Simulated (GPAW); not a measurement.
# Magnetic state of MnGaAs2 (GaAs8x111 Mn2 nn) from several starts

Aim: find out whether MnGaAs2 (GaAs8x111 Mn2 nn) carries moments, and which collinear order costs least.

Main program and level: GPAW 26.7.0; PBE; plane waves with GPAW's PAW setups, scalar-relativistic.

## Step 1: Set-up

It takes space group P-4m2 (No. 115, tetragonal). The conventional cell has a = 3.997 Å, b = 3.997 Å, c = 5.653 Å, α = 90.00°, β = 90.00°, γ = 90.00°. Nearest to Mn lie 4 As at 2.45 Å. Nearest to As lie 2 Mn at 2.45 Å and 2 Ga at 2.45 Å. Nearest to Ga lie 4 As at 2.45 Å. substitutional dopants on the host's lattice, its constants typed without a cited source, atoms not relaxed. Farther neighbours are not listed.

The cell is a made-up one and need not be a known phase.

## Step 2: Start 1: ferro ++

The parallel start comes first: it fits the smallest cell, keeps the most symmetry and shows whether parallel moments form.

Contents of order1.py:

```python
import json
import numpy as np
from ase import Atoms
from ase.parallel import paropen, parprint
from gpaw import GPAW

atoms = Atoms(['Mn', 'As', 'Mn', 'As', 'Ga', 'As', 'Ga', 'As'],
    cell=[[5.653, 0.0, 0.0],
         [0.0, 5.653, 0.0],
         [0.0, 0.0, 5.653]],
    scaled_positions=[[0.0, 0.0, 0.0],
         [0.25, 0.25, 0.25],
         [0.0, 0.5, 0.5],
         [0.25, 0.75, 0.75],
         [0.5, 0.0, 0.5],
         [0.75, 0.25, 0.75],
         [0.5, 0.5, 0.0],
         [0.75, 0.75, 0.25]],
    pbc=True,
    magmoms=[4.5, 0.0, 4.5, 0.0, 0.0, 0.0, 0.0, 0.0])
atoms.calc = GPAW(mode={'name': 'pw', 'ecut': 450},
    xc='PBE',
    kpts={'size': (5, 5, 5), 'gamma': True},
    occupations={'name': 'fermi-dirac', 'width': 0.05},
    convergence={'density': 1e-05, 'energy': 1e-05},
    maxiter=200,
    mixer={'name': 'pulay', 'beta': 0.05, 'nmaxold': 6, 'weight': 50},
    symmetry={'tolerance': 1e-4},
    txt='order1.txt')
e = atoms.get_potential_energy(force_consistent=True)
res = {'free_energy': e, 'energy_sigma0': atoms.get_potential_energy(), 'fermi_energy': atoms.calc.get_fermi_level()}
res['moments'] = atoms.get_magnetic_moments().tolist()
res['total'] = atoms.get_magnetic_moment()
parprint('site moments (muB):', np.round(res['moments'], 3))
parprint(f"total moment: {res['total']:.3f} muB")
parprint(f'free energy: {e:.6f} eV')
atoms.calc.write('order1.gpw')
with paropen('results.json', 'w') as f:
    json.dump(res, f)
```

On the command line:

```sh
$ OMP_NUM_THREADS=1 mpirun -n 4 gpaw python order1.py > order1.log
```

Numbers of over 12 decimals in the logs are rounded to 6 here.

Output:

```text
site moments (muB): [ 3.616 -0.063  3.616 -0.063  0.06  -0.063  0.06  -0.063]
total moment: 7.956 muB
free energy: -44.251101 eV

--- order1.txt ---
Input parameters:
  mode=PW(ecut=450),
  convergence={'density': 1e-05, 'energy': 1e-05},
  kpts=MonkhorstPack(size=(5, 5, 5), gamma=True),
  maxiter=200,
  mixer=Pulay(name='pulay', nmaxold=6, beta=0.05, weight=50, sigma=0.015, g_ss=None),
  occupations=Occupations(name='fermi-dirac', width=0.05),
  symmetry=Symmetry(tolerance=0.0001),
  xc=XC(name='PBE')

Diagonalizing LCAO Hamiltonian
Converting LCAO to pw mode
    .-------------.
   /|             |
  / |  As         |
 *  |             |
 |  |       As    |
 |Mn|             |
 |  |   Ga    As  |
 |  .-------------.
 | / As          /
 |/      Ga     /
 Mn------------*

Atoms  # Å, Bohr magnetons
|   | symbol |        x |        y |        z |    initial magnetic moments |
|---|--------|----------|----------|----------|-----------------------------|
| 0 |     Mn | 0.000000 | 0.000000 | 0.000000 | ( 0.0000,  0.0000,  4.5000) |
| 1 |     As | 1.413250 | 1.413250 | 1.413250 | ( 0.0000,  0.0000,  0.0000) |
| 2 |     Mn | 0.000000 | 2.826500 | 2.826500 | ( 0.0000,  0.0000,  4.5000) |
| 3 |     As | 1.413250 | 4.239750 | 4.239750 | ( 0.0000,  0.0000,  0.0000) |
| 4 |     Ga | 2.826500 | 0.000000 | 2.826500 | ( 0.0000,  0.0000,  0.0000) |
| 5 |     As | 4.239750 | 1.413250 | 4.239750 | ( 0.0000,  0.0000,  0.0000) |
| 6 |     Ga | 2.826500 | 2.826500 | 0.000000 | ( 0.0000,  0.0000,  0.0000) |
| 7 |     As | 4.239750 | 4.239750 | 1.413250 | ( 0.0000,  0.0000,  0.0000) |

Unit cell  # Å
| periodic |        x |        y |        z |  lengths |    angles |
|----------|----------|----------|----------|----------|-----------|
|      yes | 5.653000 | 0.000000 | 0.000000 | 5.653000 | 90.000000 |
|      yes | 0.000000 | 5.653000 | 0.000000 | 5.653000 | 90.000000 |
|      yes | 0.000000 | 0.000000 | 5.653000 | 5.653000 | 90.000000 |

Number of symmetries: 8

BZ-sampling:
  Number of BZ points: 125
  Number of IBZ points: 18

  Monkhorst-Pack size: [5, 5, 5]
  Monkhorst-Pack shift: [0, 0, 0]

K-points  # in reciprocal-cell coordinates
|     |                                coordinates |     weight |
|-----|--------------------------------------------|------------|
|   0 | (  0.00000000,   0.00000000,   0.00000000) | 0.00800000 |
|   1 | (  0.00000000,   0.20000000,   0.00000000) | 0.03200000 |
|   2 | (  0.00000000,   0.20000000,   0.20000000) | 0.03200000 |
|   3 | (  0.00000000,   0.40000000,   0.00000000) | 0.03200000 |
|   4 | (  0.00000000,   0.40000000,   0.20000000) | 0.06400000 |
|   5 | (  0.00000000,   0.40000000,   0.40000000) | 0.03200000 |
|   6 | (  0.20000000,   0.00000000,   0.00000000) | 0.01600000 |
|   7 | (  0.20000000,   0.20000000,   0.00000000) | 0.06400000 |
|   8 | (  0.20000000,   0.20000000,   0.20000000) | 0.06400000 |
|   9 | (  0.20000000,   0.40000000,   0.00000000) | 0.06400000 |
| ... |                                            |            |
|  17 | (  0.40000000,   0.40000000,   0.40000000) | 0.06400000 |

Plane wave coefficients: 3933
Cutoff: 450.000000 eV

Spin-components: 2 (collinear spins)
Bands:           43
Projectors:      42
Spin-degeneracy: 1
Datatype:        complex128

Parallelization:
  kpt:    4
  domain: 1
  band:   1

Density:
  Valence electrons: 56.0
  Components: 2
  Grid points: [28 28 28]
  Charge: 0.0  # |e|

Potential:
  Grid points: [28 28 28]

species:
  Mn:
    name:    Manganese
    Z:       25.0
    valence: 15
    core:    10
    charge:  0.0  # [|e|]
    compensation charges:
      type: gauss
      rc: 0.38  # [Å]
      lmax: 2
    cutoffs:
      filter: 2.14  # [Å]
      core: 0.86  # [Å]
    projectors
    | kind |    occ | energy [eV] | rcut [Å] |
    |------|--------|-------------|----------|
    |   3s |  2.000 |     -85.859 |    1.275 |
    |   4s |  2.000 |      -5.106 |    1.275 |
    |   3p |  6.000 |     -54.597 |    1.281 |
    |   4p |  0.000 |      -1.371 |    1.281 |
    |   3d |  5.000 |      -6.771 |    1.138 |
    |    d |        |      20.441 |    1.138 |

    Using partial waves for Mn as LCAO basis

  As:
    name:    Arsenic
    Z:       33.0
    valence: 5
    core:    28
    charge:  0.0  # [|e|]
    compensation charges:
      type: gauss
      rc: 0.33  # [Å]
      lmax: 2
    cutoffs:
      filter: 1.87  # [Å]
      core: 2.96  # [Å]
    projectors
    | kind |    occ | energy [eV] | rcut [Å] |
    |------|--------|-------------|----------|
    |   4s |  2.000 |     -14.487 |    1.058 |
    |   4p |  3.000 |      -5.196 |    1.058 |
    |    s |        |      12.725 |    1.058 |
    |    p |        |      22.016 |    1.058 |
    |    d |        |       0.000 |    1.058 |

    Using partial waves for As as LCAO basis

  Ga:
    name:    Gallium
    Z:       31.0
    valence: 3
    core:    28
    charge:  0.0  # [|e|]
    compensation charges:
      type: gauss
      rc: 0.37  # [Å]
      lmax: 2
    cutoffs:
      filter: 2.06  # [Å]
      core: 4.17  # [Å]
    projectors
    | kind |    occ | energy [eV] | rcut [Å] |
    |------|--------|-------------|----------|
    |   4s |  2.000 |      -8.945 |    1.164 |
    |   4p |  1.000 |      -2.580 |    1.164 |
    |    s |        |      18.266 |    1.164 |
    |    p |        |      24.631 |    1.164 |
    |    d |        |       0.000 |    1.164 |

    Using partial waves for Ga as LCAO basis

Reference energy: -414809.413604  # eV

eigensolver:
  PPCG
  Converge bands: occupied
  niter=2

density mixing:
  Pulay-Mixer
  Linear mixing parameters: 0.05
  Old densities: 6
  Fourier metric: weight=50, sigma=0.015

occupation numbers:
  Fermi-Dirac:
    width: 0.0500  # eV

poisson solver:
  ecut: 3600.000000  # eV

xc functional:
  name: PBE with 2 nearest neighbor stencil

convergence criteria:
- Maximum integral of absolute [dens]ity change: 1e-05 electrons / valence electron
- Maximum [total energy] change in last 3 cyles: 1e-05 eV / valence electron
- Maximum integral of absolute [eigenst]ate change: 4e-08 eV^2 / valence electron
maximum number of iterations: 200

SCF iterations
|iter     |      energy | eigst |  dens |  magmom |
|---------|-------------|-------|-------|---------|
|iter:   1|       0s |  -44.399603 | +0.09 |       |  +9.0158|
|iter:   2|       2s |  -44.284509 | -1.71 | -0.99 |  +8.9634|
|iter:   3|       5s |  -44.141881 | -2.18 | -1.03 |  +8.8126|
|iter:   4|       8s |  -44.209241 | -1.83 | -1.12 |  +8.3566|
|iter:   5|      11s |  -44.238766 | -2.70 | -1.42 |  +8.2027|
|iter:   6|      14s |  -44.241788 | -2.60 | -1.59 |  +8.0048|
|iter:   7|      17s |  -44.239506 | -3.95 | -2.01 |  +8.0143|
|iter:   8|      19s |  -44.242920 | -3.59 | -2.03 |  +7.9532|
|iter:   9|      22s |  -44.242810 | -5.24 | -2.52 |  +7.9560|
|iter:  10|      25s |  -44.242991c| -5.24 | -2.53 |  +7.9562|
|iter:  11|      28s |  -44.243247c| -5.62 | -2.61 |  +7.9542|
|iter:  12|      31s |  -44.243924 | -4.56 | -2.68 |  +7.9507|
|iter:  13|      34s |  -44.243938 | -6.08 | -3.15 |  +7.9525|
|iter:  14|      36s |  -44.243948c| -6.96 | -3.23 |  +7.9538|
|iter:  15|      39s |  -44.243960c| -7.06 | -3.29 |  +7.9548|
|iter:  16|      42s |  -44.243993c| -5.91 | -3.35 |  +7.9551|
|iter:  17|      45s |  -44.243994c| -7.32 | -3.79 |  +7.9553|
|iter:  18|      48s |  -44.243995c| -7.33 | -3.91 |  +7.9557|
|iter:  19|      49s |  -44.243995c| -8.03c| -4.21 |  +7.9557|
|iter:  20|      52s |  -44.243995c| -7.58c| -4.26 |  +7.9557|
|iter:  21|      53s |  -44.243995c| -8.51c| -4.57 |  +7.9557|
|iter:  22|      55s |  -44.243995c| -8.80c| -4.60 |  +7.9556|
|iter:  23|      56s |  -44.243995c| -9.11c| -4.63 |  +7.9556|
|iter:  24|      58s |  -44.243995c| -9.25c| -4.68 |  +7.9557|
|iter:  25|      59s |  -44.243995c| -8.41c| -4.73 |  +7.9557|
|iter:  26|      60s |  -44.243995c| -8.69c| -5.01c|  +7.9557|

Converged in 26 steps
Energy contributions relative to reference atoms: (reference = -414809.413604)

Energy contributions:
  Kinetic:          92.177651
  Coulomb:         -82.608316
  Zero:              0.336953
  External:          0.000000
  Xc:              -54.143177
  Entropy:          -0.014211
  Spinorbit:         0.000000
  ----------------------------
  Free energy:     -44.251101
  Extrapolated:    -44.243995

dipole moment: (-25.342928, -27.117056, -27.117056)  # |e|*Ang

Total magnetic moment: (0.000000, 0.000000, 7.955707)

Local magnetic moments
|        x |        y |         z |
|----------|----------|-----------|
| 0.000000 | 0.000000 |  3.616424 |  # Mn   0
| 0.000000 | 0.000000 | -0.063133 |  # As   1
| 0.000000 | 0.000000 |  3.616424 |  # Mn   2
| 0.000000 | 0.000000 | -0.063133 |  # As   3
| 0.000000 | 0.000000 |  0.060296 |  # Ga   4
| 0.000000 | 0.000000 | -0.063133 |  # As   5
| 0.000000 | 0.000000 |  0.060296 |  # Ga   6
| 0.000000 | 0.000000 | -0.063133 |  # As   7

Fermi level: 4.787
Eigenvalues  # (at kpt = [0.000, 0.000, 0.000])
| band index |      eig [eV] | occ [0-1] |      eig [eV] | occ [0-1] |
|------------|---------------|-----------|---------------|-----------|
|          0 |       -76.571 |     1.000 |       -72.575 |     1.000 |
|        ... |               |           |               |           |
|         20 |         1.809 |     1.000 |         3.007 |     1.000 |
|         21 |         1.871 |     1.000 |         3.243 |     1.000 |
|         22 |         2.050 |     1.000 |         3.466 |     1.000 |
|         23 |         2.122 |     1.000 |         3.466 |     1.000 |
|         24 |         2.164 |     1.000 |         4.583 |     0.983 |
|         25 |         2.423 |     1.000 |         4.863 |     0.180 |
|         26 |         2.684 |     1.000 |         5.307 |     0.000 |
|         27 |         2.684 |     1.000 |         5.307 |     0.000 |
|         28 |         3.273 |     1.000 |         5.866 |     0.000 |
|         29 |         3.273 |     1.000 |         5.961 |     0.000 |
|         30 |         3.892 |     1.000 |         6.141 |     0.000 |
|         31 |         5.969 |     0.000 |         6.423 |     0.000 |
|         32 |         6.261 |     0.000 |         7.046 |     0.000 |
|         33 |         6.426 |     0.000 |         7.879 |     0.000 |
|         34 |         6.426 |     0.000 |         7.879 |     0.000 |
|         35 |         7.253 |     0.000 |         8.180 |     0.000 |
|        ... |               |           |               |           |
|         42 |         9.992 |     0.000 |        10.654 |     0.000 |

No gap
No difference between direct/indirect transitions
```

It took 68 s on 4 MPI ranks of Arm Neoverse V1, shared host; peak memory 0.92 GiB.

Spin moment in the augmentation sphere by atom:

| atom | spin moment in the augmentation sphere (μB) |
| --- | --- |
| Mn1 | 3.62 |
| As2 | -0.06 |
| Mn3 | 3.62 |
| As4 | -0.06 |
| Ga5 | 0.06 |
| As6 | -0.06 |
| Ga7 | 0.06 |
| As8 | -0.06 |

This step gave:

```yaml
magnetization: 7.956 μB
final_state: ferromagnetic
```

After 26 cycles the largest moment stands at 3.62 μB.

[end of part 1 of 2]

[Logs and program files are shortened in this print: banners, set-up blocks, solver, clock and traceback lines can be left out without a mark of their own.]

[Logs are printed without paths, hosts, clocks, repeated set-up lines and the standing remarks that a program may print on its own settings, such as how far it seeks lower states.]

[Hosts, paths, dates, database ids (printed as entryN), source tags and the programs' standing remarks are cut or masked in the printed files.]

[Where a cell is said to come from a database of computed structures, the database is the Materials Project.]
